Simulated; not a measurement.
# As (R-3m, 2 atoms in the cell): modes against biaxial strain in the (0001) plane, that of a and b

Aim: how do the optical modes of As (R-3m, 2 atoms in the cell) shift and split under this strain?

Main program and level: unnamed code; DFT LDA, scalar-relativistic, plane waves, PAW; PAW set soft_1.

Report form: the programs' logs are mostly left out.

The database entry behind the starting cell differs from later determinations by our own check (old inner coordinate), so it need not match the best structure at ambient conditions.

## (1) Set-up

It takes space group R-3m (No. 166, trigonal). Conventional cell: a = 3.762 Å, b = 3.762 Å, c = 10.542 Å, α = 90.00°, β = 90.00°, γ = 120.00°. As has 3 As at 2.51 Å nearest.

## (2) Relaxation

Harmonic phonons are second derivatives at a point where the forces vanish, and they are wanted at zero stress, so atoms and cell are relaxed first.

input.yaml reads:

```yaml
crystal:
  lattice:
    - [1.8807968987, 1.0858785957, 3.5140619945]
    - [-1.8807968987, 1.0858785957, 3.5140619945]
    - [0.0, -2.1717571915, 3.5140619945]
  atoms:
    - { symbol: As, position: [0.774, 0.774, 0.774] }
    - { symbol: As, position: [0.226, 0.226, 0.226] }
kpoints:
  mp_grid: { grid: [15, 15, 15] }
hamiltonian:
  xc: lda
  pseudopotentials: { kind: paw, paw: { folder: soft_1 }, xc_functional: pbe }
scf:
  occupations: { method: gaussian, width: 0.1 }
output:
  forces: true
  stress: true
  eigenvalues: true
  write_density: true
  write_potential: true
  elf: true
  volumetric_format: npy
relax:
  adjacent_minimum: "off"
  f_tol: 0.005
  max_steps: 80
  cell: { stress_tol: 0.05 }
```

The run is started by

```sh
> dft run input.yaml --threads 4 --pin off --max-ram 10240MiB --backend cpu --events-out ev --progress --plain --runs-dir out
```

Wall time 28 s (4 threads of Arm Neoverse V1, shared host); peak memory 0.53 GiB; 1.8 min of CPU time.

Relaxation path:

| step | energy less that of the first step (eV) | largest force component (eV/Å) | pressure (GPa) | volume (Å³) |
| --- | --- | --- | --- | --- |
| 1 | 0.0000 | 0.2539 | -1.27 | 43.06 |
| 2 | -0.0078 | 0.1813 | 1.75 | 39.72 |
| 3 | -0.0239 | 0.0579 | -0.06 | 40.97 |
| 4 | -0.0258 | 0.0225 | -0.12 | 40.87 |
| 5 | -0.0259 | 0.0040 | 0.01 | 40.76 |
| 6* | -0.0255 | 0.0042 | 0.00 | 40.76 |

Relaxation steps marked * repeat the geometry before them on a plane-wave basis chosen anew for their cell, so energy and pressure can jump there.

Forces are held to the 12 operations that the run works with; a distortion that breaks them can't arise in this run.

| conventional cell, symmetrised | before | after | change |
| --- | --- | --- | --- |
| a (Å) | 3.762 | 3.760 | -0.0 % |
| b (Å) | 3.762 | 3.760 | -0.0 % |
| c (Å) | 10.542 | 9.987 | -5.3 % |
| volume (Å³/atom) | 21.53 | 20.38 | -5.4 % |

The atoms that moved most (Å, as changes of fractional coordinates times the final cell):

| atom | dx | dy | dz | length |
| --- | --- | --- | --- | --- |
| As1 | 0.000 | 0.000 | -0.045 | 0.045 |
| As2 | 0.000 | 0.000 | 0.045 | 0.045 |

The relaxed structure:

```xyz
2
Lattice="1.8799 1.0854 3.3291 -1.8799 1.0854 3.3291 0.0000 -2.1707 3.3291" Properties=species:S:1:pos:R:3 pbc="T T T"
As    0.0000    0.0000    7.6852
As    0.0000    0.0000    2.3022
```

Numbers from this step:

- pressure: 0.002578 GPa
- volume per atom: 20.38 Å³
- gap on the k-mesh: 0 eV

Electrostatic potential energy in the ac plane of the conventional cell at fractional y = 0.000, with atoms of As within 0.2 Å of it. With pseudopotentials it is smooth inside the atoms' cores, unlike the true potential.

Values in eV, 24 rows by 14 columns, each cell a mean:
```
14 14 14 13 12 11 10 10 11 12 13 13 14 14
13 13 13 12 11  9  8  7  8 10 12 13 13 13
 6  8  9 10 10  8  6  5  7  9 10 10  9  7
-6 -6 -2  6  9  9  9  8  9  9  8  2 -4 -6
13  8 -5 -4  7 10 11 11 11 10  3 -7  0 11
15 14  0 -6  6 11 13 13 12 10  1 -7  7 15
 7  1 -6  0  9 12 13 13 13 11  6 -5 -4  4
-3 -1  3  9 12 12 13 13 13 12 11  7  1 -3
11 11 12 12 12 11 11 11 11 12 12 12 12 11
13 13 13 12 11  9  8  7  8 10 12 13 13 13
14 14 13 12 10  8  6  5  7  9 11 13 13 14
14 14 13 12 10  9  7  7  8  9 11 13 13 14
14 14 13 12 10  8  7  6  7  9 11 13 13 14
14 14 13 12 10  8  6  5  7  9 11 13 13 14
13 13 13 12 11 10  9  9 10 11 12 13 13 13
 7  8 10 12 12 12 12 12 12 12 12 11 10  8
-5 -5 -3  6 11 12 13 13 13 12  9  2 -4 -5
13  9 -4 -4  8 12 13 13 13 11  3 -7  1 12
15 14 -1 -6  6 11 12 12 12 10  1 -7  6 15
 5 -1 -7 -1  8 10 10 10 10 10  5 -5 -5  2
-3 -1  4  9 10  9  7  7  8  9  9  7  2 -2
10 11 11 11 10  8  6  5  7  9 11 11 11 10
13 13 13 13 11 10  9  8  9 11 12 13 13 13
14 14 14 13 13 12 11 11 11 12 13 14 14 14
```
Columns run along a (3.8 Å; values clipped at the 3rd and 97th percentile), rows up along c (10.0 Å), edges of the conventional cell, whose origin can differ from the input's. Atoms in or near the plane, at fractional coordinates: As at (0.00, 0.77), As at (0.00, 0.23).

Valence density in the ac plane of the conventional cell at fractional y = 0.000, with atoms of As within 0.2 Å of it. It is the smooth field of the valence electrons, not physical close to the nuclei.

Values in e/Å³, 24 rows by 14 columns, each cell a mean:
```
 0  0  0  0  0  0  0  0  0  0  0  0  0  0
 0  0  0  0  0  0  0  0  0  0  0  0  0  0
 0  0  0  0  0  0  0  0  0  0  0  0  0  0
 1  1  1  0  0  0  0  0  0  0  0  0  1  1
17  8  2  1  0  0  0  0  0  0  0  1  3 12
36 17  3  1  0  0  0  0  0  0  0  1  7 26
 8  4  1  0  0  0  0  0  0  0  0  1  2  5
 1  1  0  0  0  0  0  0  0  0  0  0  0  1
 0  0  0  0  0  0  0  0  0  0  0  0  0  0
 0  0  0  0  0  0  0  0  0  0  0  0  0  0
 0  0  0  0  0  0  0  0  0  0  0  0  0  0
 0  0  0  0  0  0  0  0  0  0  0  0  0  0
 0  0  0  0  0  0  0  0  0  0  0  0  0  0
 0  0  0  0  0  0  0  0  0  0  0  0  0  0
 0  0  0  0  0  0  0  0  0  0  0  0  0  0
 0  0  0  0  0  0  0  0  0  0  0  0  0  0
 2  1  1  0  0  0  0  0  0  0  0  0  1  1
19  9  2  1  0  0  0  0  0  0  0  1  4 13
35 16  3  1  0  0  0  0  0  0  0  1  7 25
 7  4  1  1  0  0  0  0  0  0  0  1  2  5
 0  0  0  0  0  0  0  0  0  0  0  0  0  0
 0  0  0  0  0  0  0  0  0  0  0  0  0  0
 0  0  0  0  0  0  0  0  0  0  0  0  0  0
 0  0  0  0  0  0  0  0  0  0  0  0  0  0
```
Columns run along a (3.8 Å), rows up along c (10.0 Å), edges of the conventional cell, whose origin can differ from the input's. Atoms in or near the plane, at fractional coordinates: As at (0.00, 0.77), As at (0.00, 0.23).

ELF in the ac plane of the conventional cell at fractional y = 0.000, with atoms of As within 0.2 Å of it. It is the smooth field of the valence electrons, not physical close to the nuclei.

Ten even steps from '0' (0.03) to '9' (0.72), each cell a mean:
```
00012455432100
22234666654222
55556677666555
67777666677776
23687543468852
12687421358841
57886310147986
99964222225799
76433455532356
11124677753111
00125788864100
00136899974200
00135899874200
00125788764100
33223577653223
98643344333578
99984211136899
34786310247863
12687532368741
35787654568864
66777666667776
44445677665444
11123566543111
00012344431000
```
Columns run along a (3.8 Å), rows up along c (10.0 Å), edges of the conventional cell, whose origin can differ from the input's. Atoms in or near the plane, at fractional coordinates: As at (0.00, 0.77), As at (0.00, 0.23).

In this step the volume went from 21.53 to 20.38 Å³/atom.

## (3) Tight relaxation

Phonons need small forces and stress, so the relaxation is finished with tight tolerances on 15×15×15 k points.

input.yaml, the sections that differ from step 2:

```yaml
crystal:
  lattice:
    - [1.8799234706, 1.0853743218, 3.3291350658]
    - [-1.8799234706, 1.0853743218, 3.3291350658]
    - [0.0, -2.1707486436, 3.3291350658]
  atoms:
    - { symbol: As, position: [0.7694852619, 0.7694852619, 0.7694852619] }
    - { symbol: As, position: [0.2305147381, 0.2305147381, 0.2305147381] }
scf:
  occupations: { method: methfessel_paxton, width: 0.2 }
relax:
  adjacent_minimum: "off"
  f_tol: 0.001
  max_steps: 60
  cell: { stress_tol: 0.01 }
# kpoints, hamiltonian, output: as in step 2
```

It took 16 s on 4 threads; peak memory 0.52 GiB.

Little changed from the start: no atom moved by 0.005 Å and no cell edge by 0.1 %.

Numbers from this step:

| Quantity | Value |
| --- | --- |
| pressure | -0.004281 GPa |
| volume per atom | 20.37 Å³ |

ELF in the ac plane of the conventional cell at fractional y = 0.000, with atoms of As within 0.2 Å of it. It is the smooth field of the valence electrons, not physical close to the nuclei.

Ten even steps from '0' (0.03) to '9' (0.72), each cell a mean:
```
00012455432100
22234666654222
55556677666555
67777666677776
23687543468852
12687421358841
57886310147986
99964222225799
76433455532357
11124677753111
00125788864100
00136899974200
00135899874200
00125788764100
33223577653223
98643344333578
99984211136899
34786310247863
12687532368741
35787654568864
66777666667776
44445677665444
11123566543111
00012344431000
```
Columns run along a (3.8 Å), rows up along c (10.0 Å), edges of the conventional cell, whose origin can differ from the input's. Atoms in or near the plane, at fractional coordinates: As at (0.00, 0.77), As at (0.00, 0.23).

Valence density in the ac plane of the conventional cell at fractional y = 0.000, with atoms of As within 0.2 Å of it. It is the smooth field of the valence electrons, not physical close to the nuclei.

Values in e/Å³, 24 rows by 14 columns, each cell a mean:
```
 0  0  0  0  0  0  0  0  0  0  0  0  0  0
 0  0  0  0  0  0  0  0  0  0  0  0  0  0
 0  0  0  0  0  0  0  0  0  0  0  0  0  0
 1  1  1  0  0  0  0  0  0  0  0  0  1  1
17  8  2  1  0  0  0  0  0  0  0  1  3 12
36 17  3  1  0  0  0  0  0  0  0  1  7 26
 8  4  1  0  0  0  0  0  0  0  0  1  2  5
 1  1  0  0  0  0  0  0  0  0  0  0  0  1
 0  0  0  0  0  0  0  0  0  0  0  0  0  0
 0  0  0  0  0  0  0  0  0  0  0  0  0  0
 0  0  0  0  0  0  0  0  0  0  0  0  0  0
 0  0  0  0  0  0  0  0  0  0  0  0  0  0
 0  0  0  0  0  0  0  0  0  0  0  0  0  0
 0  0  0  0  0  0  0  0  0  0  0  0  0  0
 0  0  0  0  0  0  0  0  0  0  0  0  0  0
 0  0  0  0  0  0  0  0  0  0  0  0  0  0
 2  1  1  0  0  0  0  0  0  0  0  0  1  1
19  9  2  1  0  0  0  0  0  0  0  1  4 13
35 16  3  1  0  0  0  0  0  0  0  1  7 25
 7  3  1  1  0  0  0  0  0  0  0  1  2  5
 0  0  0  0  0  0  0  0  0  0  0  0  0  0
 0  0  0  0  0  0  0  0  0  0  0  0  0  0
 0  0  0  0  0  0  0  0  0  0  0  0  0  0
 0  0  0  0  0  0  0  0  0  0  0  0  0  0
```
Columns run along a (3.8 Å), rows up along c (10.0 Å), edges of the conventional cell, whose origin can differ from the input's. Atoms in or near the plane, at fractional coordinates: As at (0.00, 0.77), As at (0.00, 0.23).

Electrostatic potential energy in the ac plane of the conventional cell at fractional y = 0.000, with atoms of As within 0.2 Å of it. With pseudopotentials it is smooth inside the atoms' cores, unlike the true potential.

Ten even steps from '_' (-7 eV) to '@' (15 eV), each cell a mean:
```
@@@@@@%%%%%%######%%%%@@@@@@
%%%%%%%%####******##%%%%%%%%
++**######**++++**########**
____::++######**####**==..__
@@**__..**##%%%%%%##==__--%%
@@@@--__++%%%%%%%%##--__**@@
**--__::##%%%%@@%%%%++__..++
..::==##%%%%%%%%%%%%##**--..
##%%%%%%%%%%####%%%%%%%%%%%%
@@@@%%%%####******##%%%%@@@@
@@@@%%%%##**++++**##%%%%@@@@
@@@@%%%%##****++**##%%%%@@@@
@@@@%%%%##****++**##%%%%@@@@
@@@@%%%%##**++++**##%%%%@@@@
%%%%%%%%%%##########%%%%%%%%
****##%%%%%%%%%%%%%%%%%%##**
..__..++##%%%%%%%%%%##--..__
@@**....**%%%%%%%%##==__--%%
@@@@::__++##%%%%%%##--__++@@
++::__::**##########++____==
..::==**####******####**--..
####%%%%##**++++**####%%%%##
@@@@@@%%%%####**####%%%%@@@@
@@@@@@@@%%%%####%%%%%%@@@@@@
```
Columns run along a (3.8 Å; values clipped at the 3rd and 97th percentile), rows up along c (10.0 Å), edges of the conventional cell, whose origin can differ from the input's. Atoms in or near the plane, at fractional coordinates: As at (0.00, 0.77), As at (0.00, 0.23).

The largest force component left is 0.021 meV/Å and the pressure is -0.004 GPa, within the tolerances set. The cell now holds 20.37 Å³/atom.

## (4) Zone-centre response at rest

Phonons follow from the second derivative of the energy, found here by linear response.

The modes at rest are the reference of the series.

input.yaml, the sections that differ from step 3:

```yaml
crystal:
  lattice:
    - [1.880160098, 1.0855109387, 3.3274367041]
    - [-1.880160098, 1.0855109387, 3.3274367041]
    - [0.0, -2.1710218775, 3.3274367041]
  atoms:
    - { symbol: As, position: [0.7694367433, 0.7694367433, 0.7694367433] }
    - { symbol: As, position: [0.2305632567, 0.2305632567, 0.2305632567] }
output:
  eigenvalues: true
phonons:
  method: dfpt
# kpoints, hamiltonian, scf: as in step 3
# relax: removed
```

Run time: 60 s. Hardware: 4 threads; peak memory 2.2 GiB; 3.8 min of CPU time.

Numbers from this step:

| Property | Result |
| --- | --- |
| sum-rule residual before enforcement | 9.76e-6 eV/Å² |
| point group | -3m |
| highest optical mode at the zone centre (no LO-TO term) | 236.3 cm⁻¹ |
| lowest optical zone-centre mode | 163.0 cm⁻¹ |

Patterns of degenerate modes are one choice out of their space. Modes at Γ:

```
mode  frequency (cm⁻¹)  symmetry
   1               0.0  acoustic
   2               0.0  acoustic
   3               0.0  acoustic
   4             163.0        Eg
   5             163.0        Eg
   6             236.3       A1g
```

Displacements in mode 5 (163.0 cm⁻¹), the largest set to 1:
```
As1  0.00  1.00  0.00
As2  0.00 -1.00  0.00
```

Displacements in mode 6 (236.3 cm⁻¹), the largest set to 1:
```
As1  0.00  0.00  1.00
As2  0.00  0.00 -1.00
```

Before it was imposed, the acoustic sum rule was missed by 9.8e-6 eV/Å². Small misses are needed for a sound result but don't prove that mesh and cutoff are converged. The lowest optical mode is real, 163 cm⁻¹.

## (5) A member of the series: biaxial strain of +4 % in the (0001) plane, that of a and b

The cell takes a biaxial strain of +4 % in the (0001) plane, that of a and b. The strained lengths are held, while the rest of the cell and the atoms relax.

input.yaml, the sections that differ from step 4:

```yaml
crystal:
  lattice:
    - [1.955366502, 1.1289313763, 3.2401827419]
    - [-1.955366502, 1.1289313763, 3.2401827419]
    - [0.0, -2.2578627526, 3.2401827419]
  atoms:
    - { symbol: As, position: [0.7696141833, 0.7696141833, 0.7696141833] }
    - { symbol: As, position: [0.2303858167, 0.2303858167, 0.2303858167] }
  conventional_axes: [[1, -1, 0], [0, 1, -1], [1, 1, 1]]
output:
  forces: true
  stress: true
  eigenvalues: true
relax:
  adjacent_minimum: "off"
  f_tol: 0.001
  max_steps: 60
  cell: { stress_tol: 0.01, fix: [a, b, gamma] }
# kpoints, hamiltonian, scf: as in step 4
# phonons: removed
```

The job ended after 19 s (4 threads; peak memory 0.53 GiB; 75 s of CPU time).

Relaxation path:

| step | energy less that of the first step (eV) | largest force component (eV/Å) | pressure (GPa) | volume (Å³) |
| --- | --- | --- | --- | --- |
| 1 | 0.0000 | 0.0677 | -4.69 | 42.92 |
| 2 | -0.0010 | 0.0389 | -4.03 | 42.50 |
| 3 | -0.0011 | 0.0033 | -4.20 | 42.57 |
| 4 | -0.0011 | 0.0004 | -4.20 | 42.56 |
| 5* | -0.0010 | 0.0004 | -4.20 | 42.56 |

Relaxation steps marked * repeat the geometry before them on a plane-wave basis chosen anew for their cell, so energy and pressure can jump there.

The run keeps the 12 symmetry operations that it works with, so distortions that break them were not tested.

```
conventional cell, symmetrised  before  after  change
                         a (Å)   3.911  3.911  +0.0 %
                         b (Å)   3.911  3.911  +0.0 %
                         c (Å)   9.721  9.640  -0.8 %
              volume (Å³/atom)   21.46  21.28  -0.8 %
```

Final coordinates:

```
As
1.0
     1.95537    1.12893    3.21330
    -1.95537    1.12893    3.21330
     0.00000   -2.25786    3.21330
As
2
Direct
  0.76974 0.76974 0.76974
  0.23026 0.23026 0.23026
```

Numbers from this step:

```yaml
pressure: -4.196 GPa
volume_per_atom: 21.28 Å³
```

The largest force component left is 0.43 meV/Å.

## (6) Zone-centre modes of the member: biaxial strain of +4 % in the (0001) plane, that of a and b

The zone-centre modes follow for biaxial strain of +4 % in the (0001) plane, that of a and b.

input.yaml, the sections that differ from step 5:

```yaml
crystal:
  lattice:
    - [1.955366502, 1.1289313763, 3.2132969022]
    - [-1.955366502, 1.1289313763, 3.2132969022]
    - [0.0, -2.2578627526, 3.2132969022]
  atoms:
    - { symbol: As, position: [0.7697373675, 0.7697373675, 0.7697373675] }
    - { symbol: As, position: [0.2302626325, 0.2302626325, 0.2302626325] }
output:
  eigenvalues: true
phonons:
  method: dfpt
# kpoints, hamiltonian, scf: as in step 5
# relax: removed
```

Elapsed: 60 s, on 4 threads; peak memory 2.2 GiB.

This step gave:

| Item | Value |
| --- | --- |
| sum-rule residual before enforcement | 2.11e-5 eV/Å² |
| highest optical mode at the zone centre (no LO-TO term) | 207.5 cm⁻¹ |
| lowest optical zone-centre mode | 112.4 cm⁻¹ |

Patterns of degenerate modes are one choice out of their space. Modes at Γ:

| mode | frequency (cm⁻¹) | symmetry |
| --- | --- | --- |
| 1 | 0.0 | acoustic |
| 2 | 0.0 | acoustic |
| 3 | 0.0 | acoustic |
| 4 | 112.4 | Eg |
| 5 | 112.4 | Eg |
| 6 | 207.5 | A1g |

Displacements in mode 4 (112.4 cm⁻¹), the largest set to 1:
```
As1  0.24  1.00  0.00
As2 -0.24 -1.00  0.00
```

Displacements in mode 6 (207.5 cm⁻¹), the largest set to 1:
```
As1  0.00  0.00  1.00
As2  0.00  0.00 -1.00
```

The lowest optical mode is real, 112 cm⁻¹, and the highest lies at 207.5 cm⁻¹.

For the highest optical mode at the zone centre (no LO-TO term), step 4 gave 236 cm⁻¹; this run, with strain 4 %, gives 208 cm⁻¹ (-12 %).

(Continued in part 2 of 2.)

[Logs are printed without paths, hosts, clocks, repeated set-up lines and the standing remarks that a program may print on its own settings, such as how far it seeks lower states.]

[Hosts, paths, dates, database ids (printed as entryN), source tags and the programs' standing remarks are cut or masked in the printed files.]
